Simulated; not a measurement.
## N on W(100): change of the work function

Wanted: Δφ(θ) for N/W(100), starting from the hollow site.

Main program and level: unnamed code; plane-wave DFT, PBE, built-in PAW, in the first sound run; inputs show where later runs differ.

## (1) Set-up

The cell holds 5 atoms: 5 W. Cell: a = 3.160 Å, b = 3.160 Å, c = 24.320 Å, α = 90.0°, β = 90.0°, γ = 90.0°. Vacuum lies along c.

Structure file:

```cif
data_structure
_symmetry_space_group_name_H-M 'P 1'
_symmetry_Int_Tables_number 1
_cell_length_a 3.1600
_cell_length_b 3.1600
_cell_length_c 24.3200
_cell_angle_alpha 90.000
_cell_angle_beta 90.000
_cell_angle_gamma 90.000
_cell_volume 242.85
loop_
_atom_site_label
_atom_site_type_symbol
_atom_site_fract_x
_atom_site_fract_y
_atom_site_fract_z
_atom_site_occupancy
W1 W 0.00000 0.00000 0.37007 1
W2 W 0.50000 0.50000 0.43503 1
W3 W 0.00000 0.00000 0.50000 1
W4 W 0.50000 0.50000 0.56497 1
W5 W 0.00000 0.00000 0.62993 1
```

## (2) The clean slab

The bare slab comes first, as the zero from which every change is counted. The two lowest layers are held at bulk places and the upper ones relax. The dipole correction removes the false field that a one-sided slab makes across the periodic vacuum, so each face gets a flat vacuum level of its own.

Contents of input.yaml:

```yaml
crystal:
  lattice:
    - [3.16, 0.0, 0.0]
    - [0.0, 3.16, 0.0]
    - [0.0, 0.0, 24.32]
  atoms:
    - { symbol: W, position: [0.0, 0.0, 0.3700657895] }
    - { symbol: W, position: [0.5, 0.5, 0.4350328947] }
    - { symbol: W, position: [0.0, 0.0, 0.5] }
    - { symbol: W, position: [0.5, 0.5, 0.5649671053] }
    - { symbol: W, position: [0.0, 0.0, 0.6299342105] }
kpoints:
  mp_grid: { grid: [10, 10, 1] }
hamiltonian:
  xc: pbe
scf:
  occupations: { method: fermi_dirac, width: 0.1 }
  convergence: { dr2_threshold: 1.0e-08 }
efield:
  axis: 3
  dipole_correction: true
  ramp_position: 0.97
  ramp_width: 0.06
relax:
  f_tol: 0.02
  max_steps: 60
  constraints: [{ sites: [0, 1] }]
output:
  write_potential: true
  write_density: true
  volumetric_format: npy
```

The run is started by

```bash
> dft run input.yaml --threads 4 --pin off --max-ram 12288MiB --backend cpu --events-out ev --progress --plain --runs-dir out
```

Numbers of over 12 decimals in the logs are rounded to 6 here.

The log of the run:

```text
Engine: dft, aarch64-unknown-linux-gnu
Pseudopotentials: kind: paw
Pseudopotential: W, paw, valence charge 14, recommended cutoff 420 eV (normal), W.paw
Functional definition: PBE
  parameter kappa = 0.804
  parameter beta = 0.066725
  exchange = pbe_x(kappa = kappa, mu = beta*pi^2/3)
  correlation = pbe_c(beta = beta)
Crystal: 5 atoms, lattice volume = 242.850 Å³
Basis set: ecut = 420 eV, 4785 PW (Γ), exchange–correlation on 48×48×360 points (8 copies of the dense FFT grid, shifted against one another)
Bands: 42, of which v1, the nominal top of the filled ones, is band 35 counted from 1 (34 counted from 0)
Symmetry: 8 space group operations
k-points: 21 of 100
Non-local potential: W, projectors of the file, l = 0: 3, l = 1: 2, l = 2: 2, l = 3: 1
PAW form: soft (Blöchl's): semilocal exchange-correlation on the pseudo side does not see the compensation charge
PAW one-centre angular grid: W, 590 points (default); XC on 64 Gauss nodes
Initial density: superposition of atomic densities (neutral atoms: chi_scale 0, normalization atom), corrected by the library's trained network
Initial wavefunctions: pseudopotential atomic-orbital guess
Functional: x = pbe(κ = 0.804, μ = 0.219515), c = pbe(β = 0.066725)
SCF iter   1: F=—  HF=-51918.943698 eV  |F-HF|=—  |Δ(HF+E_count)|=         —  Δρ=5.77e-3  dr2=2.38e-1  ethr=1.77e-3  p=0.000 e·Å  D=6.81e-15 V/Å  ΔV_dip=-0.00 eV  dr2_dipole=4.80e-8  V_vac-E_F(+/−)=4.36/4.36 eV  ⟨swp⟩=8.6  Hψ=4224  notcnv=0
efield: sawtooth ramp at fractional position 0.9700 (set: `efield.ramp_position`, or a place that a band, a saddle search or an elastic batch's reference lends), width 0.0600; the density the first Hamiltonian is built on has a dipole p = 0.000 e·Å; the dipole correction subtracts the counter field D = 6.81e-15 V/Å, which shifts the + side's vacuum level by -0.00 eV against the − side's; the planar-averaged density in the ramp window peaks in size at 1.3e-5 e/Å³
preconditioner: auto → LDOS  [metal: Δε(μ)=0.051 eV  Ē_g=4.216 eV  σ=0.100 eV  W_gap=0.13  n_scr=44 (ndim 8)  ℏωp=13.1 eV  f_vac=0.578  D(μ)=6.66/eV (n_scr^D=44)  β→1.0]
SCF iter   2: F=—  HF=-51918.927677 eV  |F-HF|=—  |Δ(HF+E_count)|=   1.60e-2  Δρ=4.23e-3  dr2=9.92e-2  ethr=3.40e-4  p=-0.000 e·Å  D=-4.49e-6 V/Å  ΔV_dip=0.00 eV  dr2_dipole=1.54e-7  V_vac-E_F(+/−)=4.27/4.27 eV  ⟨swp⟩=2.3  Hψ=1521  notcnv=0
SCF iter   3: F=—  HF=-51918.917963 eV  |F-HF|=—  |Δ(HF+E_count)|=   9.71e-3  Δρ=1.05e-3  dr2=7.66e-3  ethr=1.42e-4  p=-0.000 e·Å  D=-1.75e-6 V/Å  ΔV_dip=0.00 eV  dr2_dipole=1.25e-8  V_vac-E_F(+/−)=4.27/4.27 eV  ⟨swp⟩=2.0  Hψ=1340  notcnv=0
SCF iter   4: F=—  HF=-51918.918182 eV  |F-HF|=—  |Δ(HF+E_count)|=   2.18e-4  Δρ=3.29e-4  dr2=3.65e-4  ethr=1.09e-5  p=-0.000 e·Å  D=-2.82e-8 V/Å  ΔV_dip=0.00 eV  dr2_dipole=3.84e-10  V_vac-E_F(+/−)=4.25/4.25 eV  ⟨swp⟩=2.4  Hψ=1204  notcnv=0
SCF iter   5: F=—  HF=-51918.918262 eV  |F-HF|=—  |Δ(HF+E_count)|=   8.08e-5  Δρ=1.30e-4  dr2=2.94e-5  ethr=5.22e-7  p=-0.000 e·Å  D=-2.97e-7 V/Å  ΔV_dip=0.00 eV  dr2_dipole=3.48e-10  V_vac-E_F(+/−)=4.24/4.24 eV  ⟨swp⟩=3.0  Hψ=1372  notcnv=0
SCF iter   6: F=—  HF=-51918.918296 eV  |F-HF|=—  |Δ(HF+E_count)|=   3.34e-5  Δρ=4.90e-5  dr2=6.88e-6  ethr=4.21e-8  p=-0.000 e·Å  D=-2.04e-8 V/Å  ΔV_dip=0.00 eV  dr2_dipole=2.81e-12  V_vac-E_F(+/−)=4.24/4.24 eV  ⟨swp⟩=2.8  Hψ=1605  notcnv=0
SCF iter   7: F=—  HF=-51918.918591 eV  |F-HF|=—  |Δ(HF+E_count)|=   2.95e-4  Δρ=1.24e-5  dr2=3.01e-7  ethr=9.83e-9  p=0.000 e·Å  D=5.29e-8 V/Å  ΔV_dip=-0.00 eV  dr2_dipole=5.86e-12  V_vac-E_F(+/−)=4.24/4.24 eV  ⟨swp⟩=2.6  Hψ=1584  notcnv=0
SCF iter   8: F=—  HF=-51918.918592 eV  |F-HF|=—  |Δ(HF+E_count)|=   1.14e-6  Δρ=3.04e-6  dr2=3.21e-8  ethr=4.30e-10  p=0.000 e·Å  D=4.85e-8 V/Å  ΔV_dip=-0.00 eV  dr2_dipole=3.49e-14  V_vac-E_F(+/−)=4.24/4.24 eV  ⟨swp⟩=3.0  Hψ=1722  notcnv=0
SCF iter   9: F=-51918.918592 eV  HF=-51918.918592 eV  |F-HF|=9.36e-9  |Δ(HF+E_count)|=   8.29e-8  Δρ=9.99e-7  dr2=7.32e-9  ethr=1.43e-11  p=0.000 e·Å  D=6.39e-9 V/Å  ΔV_dip=-0.00 eV  dr2_dipole=2.63e-12  V_vac-E_F(+/−)=4.24/4.24 eV  ⟨swp⟩=11.3  Hψ=6762  notcnv=0
SCF 1 converged in 9 iterations: F = -51918.918592 eV  dr2 = 7.32e-9
  greatest PAW one-centre occupation: 1.000 electrons in one spin orbital (limit 2), on the W atom at site 4 (counted from 0), in its partial waves of l = 0
relax step   1: F+E_penalty+E_count = -51918.91859229 eV  Δ(F+E_penalty+E_count) = +0.000e0 eV  max|allowed force component| = 1.639e0 eV/Å  Δτ_max = 0.0000 Å  (9 SCF iters, accepted)
Initial density: handed on by an earlier stage of this run
Initial wavefunctions: those handed on with the density
SCF iter   1: F=—  HF=-51918.879997 eV  |F-HF|=—  |Δ(HF+E_count)|=         —  Δρ=1.51e-2  dr2=5.56e0  ethr=3.10e-3  p=-0.000 e·Å  D=-1.18e-7 V/Å  ΔV_dip=0.00 eV  dr2_dipole=1.66e0  V_vac-E_F(+/−)=4.29/4.29 eV  ⟨swp⟩=6.5  Hψ=2745  notcnv=0
efield: sawtooth ramp at fractional position 0.9700 (set: `efield.ramp_position`, or a place that a band, a saddle search or an elastic batch's reference lends), width 0.0600; the density the first Hamiltonian is built on has a dipole p = -0.000 e·Å; the dipole correction subtracts the counter field D = -1.18e-7 V/Å, which shifts the + side's vacuum level by +0.00 eV against the − side's; the planar-averaged density in the ramp window peaks in size at 1.6e-6 e/Å³
preconditioner: auto → LDOS  [metal: Δε(μ)=0.005 eV  Ē_g=4.376 eV  σ=0.100 eV  W_gap=0.01  n_scr=44 (ndim 8)  ℏωp=13.1 eV  f_vac=0.587  D(μ)=5.22/eV (n_scr^D=14)  β→1.0]
SCF iter   2: F=—  HF=-51918.741159 eV  |F-HF|=—  |Δ(HF+E_count)|=   1.39e-1  Δρ=5.15e-3  dr2=4.53e-1  ethr=3.10e-3  p=0.010 e·Å  D=7.19e-3 V/Å  ΔV_dip=-0.17 eV  dr2_dipole=4.88e-2  V_vac-E_F(+/−)=4.03/4.20 eV  ⟨swp⟩=2.5  Hψ=1370  notcnv=0
SCF iter   3: F=—  HF=-51918.718245 eV  |F-HF|=—  |Δ(HF+E_count)|=   2.29e-2  Δρ=2.20e-3  dr2=7.77e-2  ethr=6.46e-4  p=0.001 e·Å  D=8.05e-4 V/Å  ΔV_dip=-0.02 eV  dr2_dipole=3.64e-3  V_vac-E_F(+/−)=4.21/4.23 eV  ⟨swp⟩=2.6  Hψ=1355  notcnv=0
SCF iter   4: F=—  HF=-51918.711395 eV  |F-HF|=—  |Δ(HF+E_count)|=   6.85e-3  Δρ=4.65e-4  dr2=2.81e-3  ethr=1.11e-4  p=0.004 e·Å  D=2.81e-3 V/Å  ΔV_dip=-0.07 eV  dr2_dipole=7.59e-4  V_vac-E_F(+/−)=4.16/4.23 eV  ⟨swp⟩=2.4  Hψ=1325  notcnv=0
SCF iter   5: F=—  HF=-51918.711062 eV  |F-HF|=—  |Δ(HF+E_count)|=   3.34e-4  Δρ=1.40e-4  dr2=1.27e-4  ethr=4.02e-6  p=0.004 e·Å  D=2.99e-3 V/Å  ΔV_dip=-0.07 eV  dr2_dipole=1.78e-6  V_vac-E_F(+/−)=4.16/4.23 eV  ⟨swp⟩=2.5  Hψ=1445  notcnv=0
[...]
SCF iter   5: F=—  HF=-51919.038291 eV  |F-HF|=—  |Δ(HF+E_count)|=   1.21e-4  Δρ=1.03e-4  dr2=4.71e-5  ethr=3.83e-6  p=0.006 e·Å  D=4.72e-3 V/Å  ΔV_dip=-0.11 eV  dr2_dipole=1.69e-6  V_vac-E_F(+/−)=4.14/4.25 eV  ⟨swp⟩=2.1  Hψ=1332  notcnv=0
SCF iter   6: F=—  HF=-51919.038293 eV  |F-HF|=—  |Δ(HF+E_count)|=   1.57e-6  Δρ=3.72e-5  dr2=7.12e-6  ethr=6.73e-8  p=0.006 e·Å  D=4.64e-3 V/Å  ΔV_dip=-0.11 eV  dr2_dipole=2.85e-7  V_vac-E_F(+/−)=4.14/4.25 eV  ⟨swp⟩=2.9  Hψ=1694  notcnv=0
SCF iter   7: F=—  HF=-51919.038588 eV  |F-HF|=—  |Δ(HF+E_count)|=   2.96e-4  Δρ=1.66e-5  dr2=1.81e-6  ethr=1.02e-8  p=0.006 e·Å  D=4.57e-3 V/Å  ΔV_dip=-0.11 eV  dr2_dipole=1.37e-7  V_vac-E_F(+/−)=4.14/4.25 eV  ⟨swp⟩=2.2  Hψ=1214  notcnv=0
SCF iter   8: F=—  HF=-51919.038589 eV  |F-HF|=—  |Δ(HF+E_count)|=   2.16e-7  Δρ=4.09e-6  dr2=4.58e-8  ethr=2.59e-9  p=0.006 e·Å  D=4.55e-3 V/Å  ΔV_dip=-0.11 eV  dr2_dipole=3.86e-10  V_vac-E_F(+/−)=4.14/4.25 eV  ⟨swp⟩=2.0  Hψ=1163  notcnv=0
SCF iter   9: F=—  HF=-51919.038589 eV  |F-HF|=—  |Δ(HF+E_count)|=   8.69e-8  Δρ=1.79e-6  dr2=1.89e-8  ethr=1.43e-11  p=0.006 e·Å  D=4.55e-3 V/Å  ΔV_dip=-0.11 eV  dr2_dipole=9.83e-10  V_vac-E_F(+/−)=4.14/4.25 eV  ⟨swp⟩=12.2  Hψ=7250  notcnv=0
SCF iter  10: F=-51919.038589 eV  HF=-51919.038589 eV  |F-HF|=4.23e-9  |Δ(HF+E_count)|=   1.30e-8  Δρ=5.99e-7  dr2=1.70e-9  ethr=1.43e-11  p=0.006 e·Å  D=4.55e-3 V/Å  ΔV_dip=-0.11 eV  dr2_dipole=1.00e-10  V_vac-E_F(+/−)=4.14/4.25 eV  ⟨swp⟩=10.8  Hψ=6273  notcnv=0
SCF 3 converged in 10 iterations: F = -51919.038589 eV  dr2 = 1.70e-9
  greatest PAW one-centre occupation: 1.000 electrons in one spin orbital (limit 2), on the W atom at site 0 (counted from 0), in its partial waves of l = 0
relax step   3: F+E_penalty+E_count = -51919.03858875 eV  Δ(F+E_penalty+E_count) = -1.200e-1 eV  max|allowed force component| = 1.109e-1 eV/Å  Δτ_max = 0.0949 Å  (10 SCF iters, accepted)
SCF iter   1: F=—  HF=-51919.039369 eV  |F-HF|=—  |Δ(HF+E_count)|=         —  Δρ=7.19e-4  dr2=1.77e-2  ethr=2.06e-4  p=0.006 e·Å  D=4.55e-3 V/Å  ΔV_dip=-0.11 eV  dr2_dipole=6.02e-3  V_vac-E_F(+/−)=4.13/4.25 eV  ⟨swp⟩=1.9  Hψ=1348  notcnv=0
efield: sawtooth ramp at fractional position 0.9700 (set: `efield.ramp_position`, or a place that a band, a saddle search or an elastic batch's reference lends), width 0.0600; the density the first Hamiltonian is built on has a dipole p = 0.006 e·Å; the dipole correction subtracts the counter field D = 4.55e-3 V/Å, which shifts the + side's vacuum level by -0.11 eV against the − side's; the planar-averaged density in the ramp window peaks in size at 2.0e-6 e/Å³
preconditioner: auto → LDOS  [metal: Δε(μ)=0.027 eV  Ē_g=4.265 eV  σ=0.100 eV  W_gap=0.07  n_scr=44 (ndim 8)  ℏωp=13.1 eV  f_vac=0.582  D(μ)=6.19/eV (n_scr^D=44)  β→1.0]
SCF iter   2: F=—  HF=-51919.039121 eV  |F-HF|=—  |Δ(HF+E_count)|=   2.48e-4  Δρ=1.91e-4  dr2=2.85e-4  ethr=2.53e-5  p=0.006 e·Å  D=4.61e-3 V/Å  ΔV_dip=-0.11 eV  dr2_dipole=1.17e-5  V_vac-E_F(+/−)=4.14/4.25 eV  ⟨swp⟩=1.2  Hψ=1060  notcnv=0
SCF iter   3: F=—  HF=-51919.039084 eV  |F-HF|=—  |Δ(HF+E_count)|=   3.65e-5  Δρ=1.47e-4  dr2=2.39e-4  ethr=4.07e-7  p=0.006 e·Å  D=4.64e-3 V/Å  ΔV_dip=-0.11 eV  dr2_dipole=1.45e-6  V_vac-E_F(+/−)=4.14/4.25 eV  ⟨swp⟩=3.4  Hψ=1818  notcnv=0
SCF iter   4: F=—  HF=-51919.039064 eV  |F-HF|=—  |Δ(HF+E_count)|=   2.00e-5  Δρ=1.73e-5  dr2=1.82e-6  ethr=3.42e-7  p=0.006 e·Å  D=4.58e-3 V/Å  ΔV_dip=-0.11 eV  dr2_dipole=6.73e-8  V_vac-E_F(+/−)=4.14/4.25 eV  ⟨swp⟩=2.0  Hψ=1140  notcnv=0
SCF iter   5: F=—  HF=-51919.039341 eV  |F-HF|=—  |Δ(HF+E_count)|=   2.76e-4  Δρ=5.75e-6  dr2=1.23e-7  ethr=2.59e-9  p=0.006 e·Å  D=4.55e-3 V/Å  ΔV_dip=-0.11 eV  dr2_dipole=8.20e-9  V_vac-E_F(+/−)=4.14/4.25 eV  ⟨swp⟩=3.0  Hψ=1642  notcnv=0
SCF iter   6: F=—  HF=-51919.039341 eV  |F-HF|=—  |Δ(HF+E_count)|=   2.08e-7  Δρ=2.11e-6  dr2=5.19e-8  ethr=1.43e-11  p=0.006 e·Å  D=4.52e-3 V/Å  ΔV_dip=-0.11 eV  dr2_dipole=1.63e-8  V_vac-E_F(+/−)=4.14/4.25 eV  ⟨swp⟩=12.2  Hψ=7432  notcnv=0
SCF iter   7: F=-51919.039341 eV  HF=-51919.039341 eV  |F-HF|=8.86e-9  |Δ(HF+E_count)|=   6.29e-9  Δρ=8.71e-7  dr2=3.26e-9  ethr=1.43e-11  p=0.006 e·Å  D=4.51e-3 V/Å  ΔV_dip=-0.11 eV  dr2_dipole=1.77e-10  V_vac-E_F(+/−)=4.14/4.25 eV  ⟨swp⟩=9.3  Hψ=6768  notcnv=0
SCF 4 converged in 7 iterations: F = -51919.039341 eV  dr2 = 3.26e-9
relax step   4: F+E_penalty+E_count = -51919.03934085 eV  Δ(F+E_penalty+E_count) = -7.521e-4 eV  max|allowed force component| = 1.137e-2 eV/Å  Δτ_max = 0.0081 Å  (7 SCF iters, accepted)
NSCF: frozen V_eff on 21 k-points
the band table was solved once a step of the walk had ended and its energy, with any forces and stress, was formed, with the checks that follow a solve (4289 applications of the Hamiltonian). They found nothing against the state; the energy, forces and stress were not computed again (output.eigenvalues in the input reference)
WARN: The output density's exchange-correlation potential varies sharply where the density is thin. Do not read a vacuum level from v_tot or v_xc, or from such a field of the output density. On a cell that repeats whose density bears no net charge and no dipole along the vacuum's axis use v_es (v_loc + v_h of the components); under efield.dipole_correction with no amplitude use v_es + v_field, which holds any externa [...]
SCF converged after 7 iterations
Free energy (F): -51919.039341 eV
Harris-Foulkes:  -51919.039341 eV  (|F-HF|=8.86e-9)
Internal energy: -51918.842746 eV  (E = F + TS)
E sigma→0 (E₀):  -51918.941043 eV
Entropy (-TS):   -0.196595 eV (-39.319 meV/atom)
Fermi energy:    4.620243 eV
Dipole field:    D = 0.004493 V/Å  (p = 0.006030 e·Å, saw-weighted, corrected)
Work function:   Φ+ = 4.1402 eV   Φ− = 4.2494 eV
Levels:          The Fermi level and band energies are counted from a zero that moves with the ramp; work functions are not
--- Per-component energies (eV) ---
  E_band       = -1645.525445
  E_kinetic    = 2239.554233
  E_local      = -86120.570797  (includes V_loc(G=0)·N_el)
  E_nonlocal   = 8.038723
  E_hartree    = 42018.601418
  E_xc         = -1327.547464
  E_vxc        = -1184.523890  (∫ρ·V_xc dr)
  E_paw        = -42812.973405  (= ΣΔE_a)
  E_vpaw       = -625.236123  (= ΣTr[D̂ρ^β])
  E_aug_tail   = -0.000292  (compensation charges beyond the density's cutoff)
  E_efield     = 0.000014  (sawtooth field / dipole correction)
  E_vefield    = 0.002352  (∫n·V_field dr)
  E_ewald      = 34076.054825
  E_smearing   = -0.196595  (= −TS)
  E_closure    = 0.000000  (closes the sum)
  Σ components = -51919.039341   (vs F -51919.039341, Δ=0.00e0)
--- Forces (eV/Å), atoms counted from 1 ---
  atom   1  W      0.00000000    -0.00000000     1.20959450
  atom   2  W     -0.00000000    -0.00000000    -1.22296267
  atom   3  W      0.00000000     0.00000000     0.00014571
  atom   4  W      0.00000000    -0.00000000     0.01137142
  atom   5  W      0.00000000    -0.00000000     0.00182161
  max |Σ_I F_I| component: 2.94e-5 eV/Å
--- Band table (eV; the first three rows and the last of 21) ---
  k-point 0: bands = [... 31 lower, 3.9705, 3.9705, 4.2691, 4.4037, 4.5664, 4.7148, 4.7280, 4.7280, ... 3 higher]
  k-point 1: bands = [... 31 lower, 3.9594, 4.0699, 4.0781, 4.2619, 4.4865, 4.7449, 5.3699, 5.3799, ... 3 higher]
  k-point 2: bands = [... 31 lower, 3.7211, 3.7457, 3.8845, 3.9815, 5.0012, 5.2755, 5.4385, 5.6903, ... 3 higher]
  k-point 20: bands = [... 31 lower, 3.6825, 3.6825, 6.3997, 6.3997, 6.4530, 6.5928, 7.0133, 7.0133, ... 3 higher]
--- Relaxed structure (4 steps of the walk, 3 accepted, 0 SCFs on fresh bases) ---
  F+E_penalty+E_count = -51919.03934085 eV   max|allowed force component| = 1.137e-2 eV/Å
  atoms:
    - { symbol: W, position: [0.0, 0.0, 0.3700657895] }
    - { symbol: W, position: [0.500000, 0.500000, 0.435033] }
    - { symbol: W, position: [-1.881749432183087e-19, 0, 0.499874] }
    - { symbol: W, position: [0.500000, 0.500000, 0.567443] }
    - { symbol: W, position: [-5.786327798059582e-18, 0, 0.626065] }
```

Run time: 27 s. Hardware: 4 threads of Arm Neoverse V1, shared host; peak memory 0.62 GiB; 1.7 min of CPU time.

Relaxation path:

```
step  energy less that of the first step (eV)  largest force component (eV/Å)
   1                                   0.0000                          1.6387
   2                                   0.2072                          2.8808
   3                                  -0.1200                          0.1109
   4                                  -0.1207                          0.0114
```

Relaxation step 2 was tried and not accepted.

Forces are held to the 8 operations that the run works with; a distortion that breaks them can't arise in this run.

The atoms that moved most (Å):

```csv
atom,dx,dy,dz,length
W5,0.000,0.000,-0.094,0.094
W4,0.000,0.000,0.060,0.060
```

Final coordinates:

```xyz
5
Lattice="3.1600 0.0000 0.0000 0.0000 3.1600 0.0000 0.0000 0.0000 24.3200" Properties=species:S:1:pos:R:3
W     0.0000    0.0000    9.0000
W     1.5800    1.5800   10.5800
W     0.0000    0.0000   12.1569
W     1.5800    1.5800   13.8002
W     0.0000    0.0000   15.2259
```

This step gave:

```
energy at zero smearing        : -51918.9410 eV
work function, upper face      : 4.140 eV
work function, lower face      : 4.249 eV
dipole along the normal        : 0.006030 e·Å
step between the vacuum levels : -0.1093 eV
```

Running mean over 1.58 Å of the planar mean; the ramp of the sawtooth is left out. The electron's electrostatic potential energy less the Fermi level by z:

```csv
z (Å),electron's electrostatic potential energy less the Fermi level (eV)
3,4.25
4,4.25
5,4.24
6,4.16
7,3.41
8,-2.57
9,-11.3
10,-12.3
11,-12.7
12,-12.6
13,-12.0
14,-13.4
15,-13.0
16,-5.09
17,2.80
18,3.99
19,4.12
20,4.14
21,4.14
```

The relaxation took 4 steps and lowered the energy by 0.12 eV; the largest force on the free atoms ends at 0.011 eV/Å.

The work function of the upper face is 4.14 eV.

(Part 1 of 5 ends here.)

[Logs are printed without paths, hosts, clocks, repeated set-up lines and the standing remarks that a program may print on its own settings, such as how far it seeks lower states.]

[Hosts, paths, dates, database ids (printed as entryN), source tags and the programs' standing remarks are cut or masked in the printed files.]

[Maps of the electrostatic potential energy from the program leave out the sawtooth potential of an applied field or a dipole correction, so their vacuum need not be flat; planar profiles and work functions include it.]
